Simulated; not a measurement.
**What other settings do to the phonons of LuAlH6 (built on the sites of a database entry of LaAlH6)**

Aim: a phonon run on LuAlH6 (built on the sites of a database entry of LaAlH6) at the usual settings, then tests of other inputs against it.

Calculated with an electronic-structure code; DFT LDA, scalar-relativistic, plane waves, PAW.

The structure was built from a prototype and need not be the compound's stable phase.

## Step 1: Starting point

Symmetry: R-3m, No. 166, trigonal system. Conventional cell: a = 6.016 Å, b = 6.016 Å, c = 5.794 Å, α = 90.00°, β = 90.00°, γ = 120.00°. Nearest to Lu lie 12 H at 2.17 to 2.22 Å. Al has 6 H at 1.71 Å nearest. H has 1 Al at 1.71 Å and 3 H at 1.87 to 2.19 Å and 2 Lu at 2.17 to 2.22 Å nearest. Farther neighbours are not listed.

## Step 2: Modes at Γ

The cell comes from relaxations at this level that are not shown. The zone centre comes first: it holds the modes that light can see, as far as symmetry allows. The response to a homogeneous field gives the Born charges and the dielectric tensor, and its change with displacement the Raman tensors.

The input, input.yaml:

```yaml
crystal:
  lattice:
    - [3.0081363892, 1.7367499914, 1.931174719]
    - [-3.0081363892, 1.7367499914, 1.931174719]
    - [0.0, -3.4734950708, 1.9311791365]
  atoms:
    - { symbol: Lu, position: [0.5, 0.5, 0.5] }
    - { symbol: Al, position: [0.0, 0.0, 0.0] }
    - { symbol: H, position: [0.9403463438, 0.3154872957, 0.3154872957] }
    - { symbol: H, position: [0.3154872957, 0.9403463438, 0.3154872957] }
    - { symbol: H, position: [0.3154872957, 0.3154872957, 0.9403463438] }
    - { symbol: H, position: [0.0596536562, 0.6845127043, 0.6845127043] }
    - { symbol: H, position: [0.6845127043, 0.0596536562, 0.6845127043] }
    - { symbol: H, position: [0.6845127043, 0.6845127043, 0.0596536562] }
kpoints:
  mp_grid: { grid: [6, 6, 6] }
hamiltonian:
  xc: lda
scf:
  occupations: { method: fixed }
output:
  eigenvalues: true
phonons:
  method: dfpt
  dielectric: true
  rigid_motions: translations
  raman: true
```

The run is started by

```
$ dft run input.yaml --threads 8 --pin off --max-ram 14336MiB --backend cpu --events-out ev --progress --plain --runs-dir out
```

Numbers of over 12 decimals in the logs are rounded to 6 here.

Log:

```text
Engine: dft, x86_64-unknown-linux-gnu
Pseudopotentials: kind: paw
Pseudopotential: Lu, paw, valence charge 25, recommended cutoff 420 eV (normal), Lu.paw
Pseudopotential: Al, paw, valence charge 3, recommended cutoff 420 eV (normal), Al.paw
Pseudopotential: H, paw, valence charge 1, recommended cutoff 420 eV (normal), H.paw
Functional definition: SPW92
  exchange = slater_x
  correlation = pw_c
Crystal: 8 atoms, lattice volume = 60.535 Å³
Basis set: ecut = 420 eV, 1171 PW (Γ), exchange–correlation on 54×54×54 points (8 copies of the dense FFT grid, shifted against one another)
Bands: 25, of which v1, the nominal top of the filled ones, is band 17 counted from 1 (16 counted from 0)
Symmetry: 12 space group operations
k-points: 112 of 216 (irreducible under 1 space group operation, time reversal used)
Non-local potential: Lu, projectors of the file, l = 0: 3, l = 1: 2, l = 2: 2, l = 3: 3
Non-local potential: Al, projectors of the file, l = 0: 2, l = 1: 2, l = 2: 1
Non-local potential: H, projectors of the file, l = 0: 2, l = 1: 1
PAW form: soft (Blöchl's): semilocal exchange-correlation on the pseudo side does not see the compensation charge
PAW frozen core: Lu, regenerated for the run's functional, and the local potential with it (the file was generated under x = pbe(κ = 0.804, μ = 0.219515), c = pbe(β = 0.066725))
PAW frozen core: Al, regenerated for the run's functional, and the local potential with it (the file was generated under x = pbe(κ = 0.804, μ = 0.219515), c = pbe(β = 0.066725))
PAW one-centre angular grid: Lu, 590 points (default); XC on 64 Gauss nodes
PAW one-centre angular grid: Al, 110 points (default); XC on 64 Gauss nodes
PAW one-centre angular grid: H, 110 points (default); XC on 64 Gauss nodes
Initial density: superposition of atomic densities (neutral atoms: chi_scale 0, normalization atom), corrected by the library's trained network
Initial wavefunctions: pseudopotential atomic-orbital guess
Functional: x = slater, c = lda
SCF iter   1: F=—  HF=-15101.852770 eV  |F-HF|=—  |Δ(HF+E_count)|=         —  Δρ=1.02e-2  dr2=4.36e-2  ethr=1.77e-3  ⟨swp⟩=5.0  Hψ=12544  notcnv=0  defer=524
preconditioner: auto → none  [insulator: Δε(μ)=1.524 eV  Ē_g=14.032 eV  n_scr=12 (ndim 8)  ℏωp=27.0 eV  f_vac=0.000  ε∞_Penn≈4.7]
SCF iter   2: F=—  HF=-15101.837827 eV  |F-HF|=—  |Δ(HF+E_count)|=   1.49e-2  Δρ=3.55e-3  dr2=4.84e-3  ethr=1.28e-4  ⟨swp⟩=3.0  Hψ=5991  notcnv=0  defer=671
SCF iter   3: F=—  HF=-15101.836550 eV  |F-HF|=—  |Δ(HF+E_count)|=   1.28e-3  Δρ=2.06e-3  dr2=1.59e-3  ethr=1.42e-5  ⟨swp⟩=3.7  Hψ=6031  notcnv=0  defer=671
SCF iter   4: F=—  HF=-15101.835236 eV  |F-HF|=—  |Δ(HF+E_count)|=   1.31e-3  Δρ=4.74e-4  dr2=7.34e-5  ethr=4.67e-6  ⟨swp⟩=3.7  Hψ=7458  notcnv=0  defer=670
SCF iter   5: F=—  HF=-15101.835215 eV  |F-HF|=—  |Δ(HF+E_count)|=   2.18e-5  Δρ=1.21e-4  dr2=3.65e-6  ethr=2.16e-7  ⟨swp⟩=2.2  Hψ=4389  notcnv=0  defer=637
SCF iter   6: F=—  HF=-15101.835215 eV  |F-HF|=—  |Δ(HF+E_count)|=   6.86e-7  Δρ=3.81e-5  dr2=3.29e-7  ethr=1.07e-8  ⟨swp⟩=2.4  Hψ=4912  notcnv=0  defer=591
SCF iter   7: F=—  HF=-15101.835214 eV  |F-HF|=—  |Δ(HF+E_count)|=   9.53e-7  Δρ=1.18e-5  dr2=4.53e-8  ethr=9.67e-10  ⟨swp⟩=2.7  Hψ=4814  notcnv=0  defer=385
SCF iter   8: F=—  HF=-15101.835214 eV  |F-HF|=—  |Δ(HF+E_count)|=   1.23e-8  Δρ=3.42e-6  dr2=2.22e-9  ethr=1.33e-10  ⟨swp⟩=2.1  Hψ=4387  notcnv=0  defer=384
SCF iter   9: F=—  HF=-15101.835214 eV  |F-HF|=—  |Δ(HF+E_count)|=  5.42e-10  Δρ=6.77e-7  dr2=1.69e-10  ethr=6.54e-12  ⟨swp⟩=2.3  Hψ=4062  notcnv=0  defer=384
SCF iter  10: F=-15101.835214 eV  HF=-15101.835214 eV  |F-HF|=3.64e-12  |Δ(HF+E_count)|=  3.27e-11  Δρ=1.28e-7  dr2=4.85e-12  ethr=1.00e-12  ⟨swp⟩=15.3  Hψ=24504  notcnv=0
SCF 1 converged in 10 iterations: F = -15101.835214 eV  dr2 = 4.85e-12
  greatest PAW one-centre occupation: 0.998 electrons in one spin orbital (limit 2), on the Lu atom at site 0 (counted from 0), in its partial waves of l = 0
NSCF: frozen V_eff on 2 k-points
DFPT response loops at Γ: preconditioner auto → none (the input reference at scf.mixing.eps_inf says where Resta's filter doesn't serve); β = 0.50; Broyden in place of MSR1
── the response to a field inside a basis, on 10×10×10 k-points: an SCF that follows is theirs, and a resumed run solves both again ──
Bands: 18, of which v1, the nominal top of the filled ones, is band 17 counted from 1 (16 counted from 0)
k-points: 110
Initial density: handed on by an earlier stage of this run
Initial wavefunctions: pseudopotential atomic-orbital guess (no wavefunctions were taken with the density)
Eigensolver: Dense (110 Hₖ)
SCF iter   1: F=—  HF=-15101.834019 eV  |F-HF|=—  |Δ(HF+E_count)|=         —  Δρ=2.35e-4  dr2=7.68e-6  ethr=1.00e-1
preconditioner: auto → none  [insulator: Δε(μ)=1.770 eV  Ē_g=11.018 eV  n_scr=12 (ndim 8)  ℏωp=27.0 eV  f_vac=0.000  ε∞_Penn≈7.0]
SCF iter   2: F=—  HF=-15101.834021 eV  |F-HF|=—  |Δ(HF+E_count)|=   2.41e-6  Δρ=1.21e-4  dr2=2.05e-6  ethr=2.26e-8
SCF iter   3: F=—  HF=-15101.834022 eV  |F-HF|=—  |Δ(HF+E_count)|=   1.03e-6  Δρ=5.77e-5  dr2=5.46e-7  ethr=6.03e-9
SCF iter   4: F=—  HF=-15101.834022 eV  |F-HF|=—  |Δ(HF+E_count)|=   7.47e-8  Δρ=1.34e-5  dr2=6.14e-8  ethr=1.61e-9
SCF iter   5: F=—  HF=-15101.834022 eV  |F-HF|=—  |Δ(HF+E_count)|=   8.48e-9  Δρ=2.48e-6  dr2=1.45e-9  ethr=1.81e-10
SCF iter   6: F=-15101.834022 eV  HF=-15101.834022 eV  |F-HF|=1.82e-12  |Δ(HF+E_count)|=  3.18e-10  Δρ=2.01e-7  dr2=1.22e-11  ethr=4.28e-12
SCF 1 converged in 6 iterations: F = -15101.834022 eV  dr2 = 1.22e-11
DFPT response loops at Γ: mixed as the last ones told, above
DFPT response loops at Γ: mixed as the last ones told, above
WARN: field response: ε∞ stands inside a basis, on 10×10×10 points; the force constants stand on the 6×6×6 k-mesh, whose period is 10.67 times the interband length at k = (0.0000, -0.5000, -0.5000), direct gap 2.716 eV, under 14: take them and everything formed from them as unconverged, and compare with a denser kpoints.mp_grid
SCF converged after 10 iterations
Free energy (F): -15101.835214 eV
Harris-Foulkes:  -15101.835214 eV  (|F-HF|=3.64e-12)
Internal energy: -15101.835214 eV  (E = F + TS)
E sigma→0 (E₀):  -15101.835214 eV
Fermi energy:    8.123886 eV
--- Per-component energies (eV) ---
  E_band       = -96.099063
  E_kinetic    = 529.887620
  E_local      = -7904.618106  (includes V_loc(G=0)·N_el)
  E_nonlocal   = 605.652983
  E_hartree    = 3347.742428
  E_xc         = -312.283451
  E_vxc        = -361.032056  (∫ρ·V_xc dr)
  E_paw        = -7581.886494  (= ΣΔE_a)
  E_vpaw       = 338.532586  (= ΣTr[D̂ρ^β])
[...]
ASR residual per site (eV/Å²): 2.08e-4 1.46e-5 3.22e-6 3.22e-6 4.87e-6 3.22e-6 3.22e-6 4.87e-6
  Γ frequencies (cm⁻¹): -298.14 0.00 0.00 0.00 162.35 162.35 277.14 591.62 591.62 777.29 781.82 811.74 811.74 874.21 874.21 999.86 999.86 1132.62 1455.78 1455.78 1578.56 1597.02 1597.02 1725.92
  ε∞ (high-frequency dielectric tensor):
        8.528235     0.000000     0.000000
        0.000000     8.528235    -0.000000
        0.000000    -0.000000     8.201492
  softest optical mode at Γ: -298.14 cm⁻¹; the repairs (sum rule, projections) moved no ω² at Γ by more than (39.20 cm⁻¹)²
  Born effective charges Z* (e; rows j = field, columns β = displacement):
    site 0:
         4.35461   -0.00000   -0.00000
        -0.00000    4.35461   -0.00000
         0.00000   -0.00000    3.88111
    site 1:
         2.20346   -0.00000    0.00000
        -0.00000    2.20346    0.00000
         0.00000    0.00000    2.73112
    site 2:
        -1.33668   -0.42205   -0.15024
        -0.42205   -0.84934   -0.08674
        -0.18512   -0.10688   -1.10204
    site 3:
        -1.33668    0.42205    0.15024
         0.42205   -0.84934   -0.08674
         0.18512   -0.10688   -1.10204
    site 4:
        -0.60567   -0.00000    0.00000
        -0.00000   -1.58036    0.17348
         0.00000    0.21376   -1.10204
    site 5:
        -1.33668   -0.42205   -0.15024
        -0.42205   -0.84934   -0.08674
        -0.18512   -0.10688   -1.10204
    site 6:
        -1.33668    0.42205    0.15024
         0.42205   -0.84934   -0.08674
         0.18512   -0.10688   -1.10204
    site 7:
        -0.60567   -0.00000    0.00000
        -0.00000   -1.58036    0.17348
         0.00000    0.21376   -1.10204
  Z* charge neutrality: 3.227e-3 e pre-enforcement
  solved inside a basis spanned on kpoints, on 10×10×10 k-points transformed towards the longest dipole: ε∞ is read to err by 2.9e-2, Z* by 2.9e-2 e (field_mesh: kpoints solves on kpoints); Z* is corrected for what the basis lacks
  Raman tensors (in the event stream and the table raman_tensors.tsv): an entry may err by 1.1e-1 Å², one of the second-order susceptibility by 1.9e-19 pm/V (basis, points and sum rule); their sum over the sites missed zero by 5.329e-15 Å² ahead of its enforcement
  optical modes at Γ without the LO–TO term, one row a degenerate level:
      ω (cm⁻¹)  modes    IR ((D/Å)²/amu)  static Raman (Å⁴/amu)  depolarisation
       -298.14      1             0.0000                 0.0000               —
        162.35      2            14.9714                 0.0000               —
        277.14      1            15.1435                 0.0000               —
        591.62      2           195.1959                 0.0000               —
        777.29      1             0.0000                 0.0000               —
        781.82      1           157.5594                 0.0000               —
        811.74      2             0.0000              1077.0042           0.750
        874.21      2            38.1065                 0.0000               —
        999.86      2             0.0000               675.5832           0.750
       1132.62      1             0.0000              4747.4636           0.049
       1455.78      2           162.5138                 0.0000               —
       1578.56      1             8.7175                 0.0000               —
       1597.02      2             0.0000              6552.7917           0.750
       1725.92      1             0.0000             14629.7476           0.008
  optical modes at Γ + LO–TO along q̂ = [1.0000, 0.0000, 0.0000]:
      ω (cm⁻¹)  modes    IR ((D/Å)²/amu)  static Raman (Å⁴/amu)  depolarisation
       -298.14      1             0.0000                 0.0000               —
        162.35      1             7.4857                 0.0000               —
        196.01      1             1.1159                 0.0000               —
        277.14      1            15.1435                 0.0000               —
        591.62      1            97.5980                 0.0000               —
        772.36      1            25.0231                 0.0000               —
        777.29      1             0.0000                 0.0000               —
        781.82      1           157.5594                 0.0000               —
        811.74      2             0.0000              1077.0042           0.750
        874.21      1            19.0532                 0.0000               —
        955.71      1            47.6522                 0.0000               —
        999.86      2             0.0000               675.5832           0.750
       1132.62      1             0.0000              4747.4636           0.049
       1455.78      1            81.2569                 0.0000               —
       1578.56      1             8.7175                 0.0000               —
       1597.02      2             0.0000              6552.7917           0.750
       1600.04      1           131.6027                 0.0000               —
       1725.92      1             0.0000             14629.7476           0.008
  optical modes at Γ + LO–TO along q̂ = [0.0000, 1.0000, 0.0000]:
      ω (cm⁻¹)  modes    IR ((D/Å)²/amu)  static Raman (Å⁴/amu)  depolarisation
       -298.14      1             0.0000                 0.0000               —
        162.35      1             7.4857                 0.0000               —
        196.01      1             1.1159                 0.0000               —
        277.14      1            15.1435                 0.0000               —
        591.62      1            97.5980                 0.0000               —
        772.36      1            25.0231                 0.0000               —
        777.29      1             0.0000                 0.0000               —
        781.82      1           157.5594                 0.0000               —
        811.74      2             0.0000              1077.0042           0.750
        874.21      1            19.0532                 0.0000               —
        955.71      1            47.6522                 0.0000               —
        999.86      2             0.0000               675.5832           0.750
       1132.62      1             0.0000              4747.4636           0.049
       1455.78      1            81.2569                 0.0000               —
       1578.56      1             8.7175                 0.0000               —
       1597.02      2             0.0000              6552.7917           0.750
       1600.04      1           131.6027                 0.0000               —
       1725.92      1             0.0000             14629.7476           0.008
  optical modes at Γ + LO–TO along q̂ = [0.0000, 0.0000, 1.0000]:
      ω (cm⁻¹)  modes    IR ((D/Å)²/amu)  static Raman (Å⁴/amu)  depolarisation
       -298.14      1             0.0000                 0.0000               —
        162.35      2            14.9714                 0.0000               —
        323.22      1             2.6564                 0.0000               —
        591.62      2           195.1959                 0.0000               —
        777.29      1             0.0000                 0.0000               —
        811.74      2             0.0000              1077.0042           0.750
        874.21      2            38.1065                 0.0000               —
        999.86      2             0.0000               675.5832           0.750
       1132.62      1             0.0000              4747.4636           0.049
       1141.50      1           156.8409                 0.0000               —
       1455.78      1            81.2569                 0.0000               —
       1455.78      1            81.2569                 0.0000               —
       1597.02      2             0.0000              6552.7917           0.750
       1597.43      1            21.9231                 0.0000               —
       1725.92      1             0.0000             14629.7476           0.008
```

Run time: 57 s. Hardware: 8 threads of Intel Xeon 6975P-C (Granite Rapids), shared host; peak memory 1.8 GiB.

This step gave:

| Quantity | Value |
| --- | --- |
| gap on the k-mesh | 1.637 eV |
| volume per atom | 7.567 Å³ |
| sum-rule residual before enforcement | 2.08e-4 eV/Å² |
| miss of the charge sum rule | 0.003227 e |
| estimated error of the dielectric tensor | 0.02903 |
| estimated error of the Born charges | 0.02894 e |
| point group | -3m |
| highest optical mode at the zone centre (no LO-TO term) | 1726 cm⁻¹ |
| lowest optical zone-centre mode | -298.1 cm⁻¹ |
| mean high-frequency dielectric constant | 8.419 |
| largest Born charge (third of the trace) | 4.197 e |
| top of the zone-centre spectrum with the field | 1726 cm⁻¹ |

Without the LO-TO term. Patterns of degenerate modes are one choice out of their space. The modes at Γ (shares of kinetic energy by element, %) (negative means imaginary):

```tsv
mode	frequency (cm⁻¹)	symmetry	Lu %	Al %	H %
1	-298.1	A2g	0	0	100
2	0.0	acoustic	84	13	3
3	0.0	acoustic	84	13	3
4	0.0	acoustic	84	13	3
5	162.3	Eu	16	75	9
6	162.3	Eu	16	75	9
7	277.1	A2u	16	67	17
8	591.6	Eu	0	9	91
9	591.6	Eu	0	9	91
10	777.3	A1u	0	0	100
11	781.8	A2u	0	18	82
12	811.7	Eg	0	0	100
13	811.7	Eg	0	0	100
14	874.2	Eu	0	0	100
15	874.2	Eu	0	0	100
16	999.9	Eg	0	0	100
17	999.9	Eg	0	0	100
18	1132.6	A1g	0	0	100
19	1455.8	Eu	0	3	97
20	1455.8	Eu	0	3	97
21	1578.6	A2u	0	2	98
22	1597.0	Eg	0	0	100
23	1597.0	Eg	0	0	100
24	1725.9	A1g	0	0	100
```

Displacements in mode 1 (-298.1 cm⁻¹), the largest set to 1:
```
Lu1  0.00  0.00  0.00
Al2  0.00  0.00  0.00
H3   0.50 -0.87  0.00
H4   0.50  0.87  0.00
H5  -1.00  0.00  0.00
H6  -0.50  0.87  0.00
H7  -0.50 -0.87  0.00
H8   1.00  0.00  0.00
```

Displacements in mode 18 (1132.6 cm⁻¹), the largest set to 1:
```
Lu1  0.00  0.00  0.00
Al2  0.00  0.00  0.00
H3  -0.46 -0.27 -1.00
H4   0.46 -0.27 -1.00
H5   0.00  0.53 -1.00
H6   0.46  0.27  1.00
H7  -0.46  0.27  1.00
H8   0.00 -0.53  1.00
```

Before it was imposed, the acoustic sum rule was missed by 2.1e-4 eV/Å² and the charge sum rule by 0.0032 e. Small misses are needed for a sound result but don't prove that mesh and cutoff are converged. The lowest optical mode is imaginary, 298.1i cm⁻¹, so the energy falls along it.

The log warns of the k mesh: “the force constants stand on the 6×6×6 k-mesh, whose period is 10.67 times the interband length at k = (0.0000, -0.5000, -0.5000), direct gap 2.716 eV, under 14: take them and everything formed from them as unconverged”.

[end of part 1 of 2]

[Logs are printed without paths, hosts, clocks, repeated set-up lines and the standing remarks that a program may print on its own settings, such as how far it seeks lower states.]

[Hosts, paths, dates, database ids (printed as entryN), source tags and the programs' standing remarks are cut or masked in the printed files.]
